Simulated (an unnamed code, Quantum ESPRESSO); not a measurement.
# Cu3TeF (invented, antiperovskite type): band edges in two programs, part 2 of 4

How far can the band-edge numbers of Cu3TeF (invented, antiperovskite type) be trusted? Compute them twice, with different programs.

Quantum ESPRESSO 7.5 and the unnamed code; DFT PBEsol, scalar-relativistic, plane waves, GBRV ultrasoft pseudopotentials (the session's first sound run).

So far, gap on the ground-state mesh (eV): step 2 (ground state, Quantum ESPRESSO) 1.90.

## 3. Bands over the whole zone, Quantum ESPRESSO

A mesh of 10×10×10 points at fixed density shows where the extrema lie and feeds the interpolation.

nscf.in

```
 &control
  verbosity = 'high'
    calculation='nscf',
    prefix='x',
    outdir='./tmp',
    pseudo_dir='./pseudo',
 /
 &system
  nbnd = 46
    ibrav=0,
    nat=5,
    ntyp=3,
    ecutwfc=45.0,
    ecutrho=270.0,
    occupations='smearing',
    smearing='mv',
    degauss=0.02,
 /
 &electrons
  diago_full_acc = .true.
  diago_thr_init = 1.0d-9
    conv_thr=1.0d-12,
    mixing_beta=0.7,
    electron_maxstep=100,
 /
ATOMIC_SPECIES
 F      18.9984  F.upf
 Te    127.6000  Te.upf
 Cu     63.5460  Cu.upf
CELL_PARAMETERS angstrom
     4.801431268    0.000000000    0.000000000
     0.000000000    4.801431268    0.000000000
     0.000000000    0.000000000    4.801431268
ATOMIC_POSITIONS crystal
 F      0.000000000   0.000000000   0.000000000
 Te     0.500000000   0.500000000   0.500000000
 Cu     0.500000000   0.500000000   0.000000000
 Cu     0.500000000   0.000000000   0.500000000
 Cu     0.000000000   0.500000000   0.500000000
K_POINTS automatic
 10 10 10 0 0 0
```

The run is started by

```console
$ OMP_NUM_THREADS=1 mpirun -n 4 pw.x -nk 4 -in nscf.in > nscf.out
```

Output:

```text
[banner, memory and clock lines left out]
Program PWSCF v.7.5

     Atomic positions and unit cell read from directory:
     ./tmp/x.save/

     Message from routine setup:
     using ibrav=0 with symmetry is DISCOURAGED, use correct ibrav instead

     G-vector sticks info

     bravais-lattice index     =            0
     lattice parameter (alat)  =       9.0734  a.u.
     unit-cell volume          =     746.9796 (a.u.)^3
     number of atoms/cell      =            5
     number of atomic types    =            3
     number of electrons       =        70.00
     number of Kohn-Sham states=           46
     kinetic-energy cutoff     =      45.0000  Ry
     charge density cutoff     =     270.0000  Ry
     Exchange-correlation= SLA  PW   PSX  PSC
                           (   1   4  10   8   0   0   0)

     celldm(1)=   9.073390  celldm(2)=   0.000000  celldm(3)=   0.000000
     celldm(4)=   0.000000  celldm(5)=   0.000000  celldm(6)=   0.000000

     crystal axes: (cart. coord. in units of alat)
               a(1) = (   1.000000   0.000000   0.000000 )
               a(2) = (   0.000000   1.000000   0.000000 )
               a(3) = (   0.000000   0.000000   1.000000 )

     reciprocal axes: (cart. coord. in units 2 pi/alat)
               b(1) = (  1.000000  0.000000  0.000000 )
               b(2) = (  0.000000  1.000000  0.000000 )
               b(3) = (  0.000000  0.000000  1.000000 )

     PseudoPot. # 1 for F  read from file:
     ./pseudo/F.upf
     Pseudo is Ultrasoft, Zval =  7.0
     Using radial grid of  799 points,  4 beta functions with:
                l(1) =   0
                l(2) =   0
                l(3) =   1
                l(4) =   1
     Q(r) pseudized with  8 coefficients,  rinner =    0.950   0.950   0.950

     PseudoPot. # 2 for Te read from file:
     ./pseudo/Te.upf
     Pseudo is Ultrasoft + core correction, Zval =  6.0
     Using radial grid of  891 points,  5 beta functions with:
                l(1) =   0
                l(2) =   0
                l(3) =   1
                l(4) =   1
                l(5) =   2
     Q(r) pseudized with  6 coefficients,  rinner =    1.800   1.800   1.800
                                                       1.800   1.800

     PseudoPot. # 3 for Cu read from file:
     ./pseudo/Cu.upf
     Pseudo is Ultrasoft + core correction, Zval = 19.0
     Using radial grid of  867 points,  6 beta functions with:
                l(1) =   0
                l(2) =   0
                l(3) =   1
                l(4) =   1
                l(5) =   2
                l(6) =   2
     Q(r) pseudized with  8 coefficients,  rinner =    1.150   1.150   1.150
                                                       1.150   1.150

     atomic species   valence    mass     pseudopotential
     F                 7.00    18.99840     F ( 1.00)
     Te                6.00   127.60000     Te( 1.00)
     Cu               19.00    63.54600     Cu( 1.00)

     48 Sym. Ops., with inversion, found

   Cartesian axes

     site n.     atom                  positions (alat units)
         1        F      tau(   1) = (   0.0000000   0.0000000   0.0000000  )
         2        Te     tau(   2) = (   0.5000000   0.5000000   0.5000000  )
         3        Cu     tau(   3) = (   0.5000000   0.5000000   0.0000000  )
         4        Cu     tau(   4) = (   0.5000000   0.0000000   0.5000000  )
         5        Cu     tau(   5) = (   0.0000000   0.5000000   0.5000000  )

   Crystallographic axes

     site n.     atom                  positions (cryst. coord.)
         1        F      tau(   1) = (  0.0000000  0.0000000  0.0000000  )
         2        Te     tau(   2) = (  0.5000000  0.5000000  0.5000000  )
         3        Cu     tau(   3) = (  0.5000000  0.5000000  0.0000000  )
         4        Cu     tau(   4) = (  0.5000000  0.0000000  0.5000000  )
         5        Cu     tau(   5) = (  0.0000000  0.5000000  0.5000000  )

     number of k points=    56  Marzari-Vanderbilt smearing, width (Ry)=  0.0200
                       cart. coord. in units 2pi/alat
        k(    1) = (   0.0000000   0.0000000   0.0000000), wk =   0.0020000
        k(    2) = (   0.0000000   0.0000000   0.1000000), wk =   0.0120000
        k(    3) = (   0.0000000   0.0000000   0.2000000), wk =   0.0120000
        k(    4) = (   0.0000000   0.0000000   0.3000000), wk =   0.0120000
        k(    5) = (   0.0000000   0.0000000   0.4000000), wk =   0.0120000
        k(    6) = (   0.0000000   0.0000000  -0.5000000), wk =   0.0060000
        [...]

                       cryst. coord.
        k(    1) = (   0.0000000   0.0000000   0.0000000), wk =   0.0020000
        k(    2) = (   0.0000000   0.0000000   0.1000000), wk =   0.0120000
        k(    3) = (   0.0000000   0.0000000   0.2000000), wk =   0.0120000
        k(    4) = (   0.0000000   0.0000000   0.3000000), wk =   0.0120000
        k(    5) = (   0.0000000   0.0000000   0.4000000), wk =   0.0120000
        k(    6) = (   0.0000000   0.0000000  -0.5000000), wk =   0.0060000
        [...]

     Dense  grid:    56019 G-vectors     FFT dimensions: (  48,  48,  48)

     Smooth grid:    30551 G-vectors     FFT dimensions: (  40,  40,  40)

     The potential is recalculated from file :
     ./tmp/x.save/charge-density

     Starting wfcs are   47 randomized atomic wfcs

     Band Structure Calculation
     Davidson diagonalization with overlap

     Computing kpt #:     1  of    14 on this pool

     Computing kpt #:     2  of    14 on this pool

     Computing kpt #:     3  of    14 on this pool

     Computing kpt #:     4  of    14 on this pool

     Computing kpt #:     5  of    14 on this pool

     Computing kpt #:     6  of    14 on this pool

     Computing kpt #:     7  of    14 on this pool

     Computing kpt #:     8  of    14 on this pool

     Computing kpt #:     9  of    14 on this pool

     Computing kpt #:    10  of    14 on this pool

     Computing kpt #:    11  of    14 on this pool

     Computing kpt #:    12  of    14 on this pool

     Computing kpt #:    13  of    14 on this pool

     Computing kpt #:    14  of    14 on this pool

     ethr =  1.00E-09,  avg # of iterations = 38.6

     End of band structure calculation

          k = 0.0000 0.0000 0.0000 (  3791 PWs)   bands (ev):

  -106.1259-106.1257-106.1257 -63.9124 -63.9124 -63.9124 -63.6165 -63.6165
   -63.6165 -63.6163 -63.6163 -63.6163 -14.0898  -7.8319   1.4886   1.4886
     1.4886   2.5789   2.5789   2.5789   2.7841   2.7841   2.8285   3.2214
     3.2214   3.4429   3.4429   3.4429   3.5513   3.5513   3.5513   3.7336
     4.2103   4.2103   4.2103   6.5698   6.5698   6.8245  12.4965  12.4965
    12.4965  12.8488  12.8488  12.8488  14.2369  14.2369

          k = 0.0000 0.0000 0.1000 (  3823 PWs)   bands (ev):

  -106.1259-106.1257-106.1257 -63.9125 -63.9125 -63.9124 -63.6165 -63.6165
   -63.6165 -63.6163 -63.6163 -63.6163 -14.0895  -7.8095   1.1248   1.4491
     1.4491   2.5813   2.6227   2.6227   2.7860   2.8325   2.9806   3.2212
     3.2354   3.4428   3.4648   3.4648   3.5443   3.5443   3.5490   3.7256
     4.2144   4.2213   4.2213   6.5872   6.6738   7.0691  12.1399  12.1399
    12.3436  12.5418  12.6675  12.6675  14.2619  14.9219

          k = 0.0000 0.0000 0.2000 (  3823 PWs)   bands (ev):

  -106.1259-106.1257-106.1257 -63.9125 -63.9125 -63.9123 -63.6165 -63.6165
   -63.6165 -63.6163 -63.6163 -63.6163 -14.0889  -7.7492   0.4728   1.3593
     1.3593   2.5879   2.7169   2.7169   2.7905   2.8363   3.1627   3.2754
     3.2797   3.4428   3.4987   3.4987   3.5431   3.5623   3.5623   3.7025
     4.2237   4.2465   4.2465   6.6358   6.7705   7.9309  11.3914  11.3914
    11.9285  12.0006  12.6235  12.6235  14.3318  16.1642

          k = 0.0000 0.0000 0.3000 (  3815 PWs)   bands (ev):

  -106.1258-106.1257-106.1257 -63.9125 -63.9125 -63.9121 -63.6165 -63.6165
   -63.6165 -63.6163 -63.6163 -63.6163 -14.0880  -7.6711  -0.1180   1.2667
     1.2667   2.5962   2.7956   2.8017   2.8017   2.8264   3.2100   3.3335
     3.3716   3.4429   3.4813   3.4813   3.5357   3.6660   3.6709   3.6709
     4.2326   4.2696   4.2696   6.7027   6.8610   9.1780  10.7551  10.7551
    11.3471  11.6930  12.6017  12.6017  14.4282  16.7036

     [... levels at further points cut ...]
          k =-0.5000-0.5000-0.5000 (  3840 PWs)   bands (ev):

  -106.1258-106.1258-106.1258 -63.9146 -63.9107 -63.9107 -63.6171 -63.6171
   -63.6171 -63.6157 -63.6157 -63.6157 -14.0834  -7.0088  -0.7352  -0.7352
    -0.7352   3.0139   3.0139   3.0139   3.1002   3.1002   3.1002   3.2812
     3.6215   3.6215   3.6215   3.6252   3.6252   3.7758   3.7758   3.7758
     4.3850   4.3850   4.3850   7.5226   7.5226   7.5226  12.4748  12.4748
    13.0726  13.0726  13.0726  13.5412  14.9330  17.1864

     the Fermi energy is     5.8398 ev
     (compare with:     5.8302 eV, computed in scf)

     XML data file, pseudopotentials, collected wavefunctions
```

Numbers from this step:

| Item | Value |
| --- | --- |
| gap on the band mesh | 1.901 eV |

(Part 2 of 4 ends here.)

[Launcher and loader lines and one remark on files are left out of these logs.]

[Logs are printed without paths, hosts, clocks, repeated set-up lines and the standing remarks that a program may print on its own settings, such as how far it seeks lower states.]

[Hosts, paths, dates, database ids (printed as entryN), source tags and the programs' standing remarks are cut or masked in the printed files.]
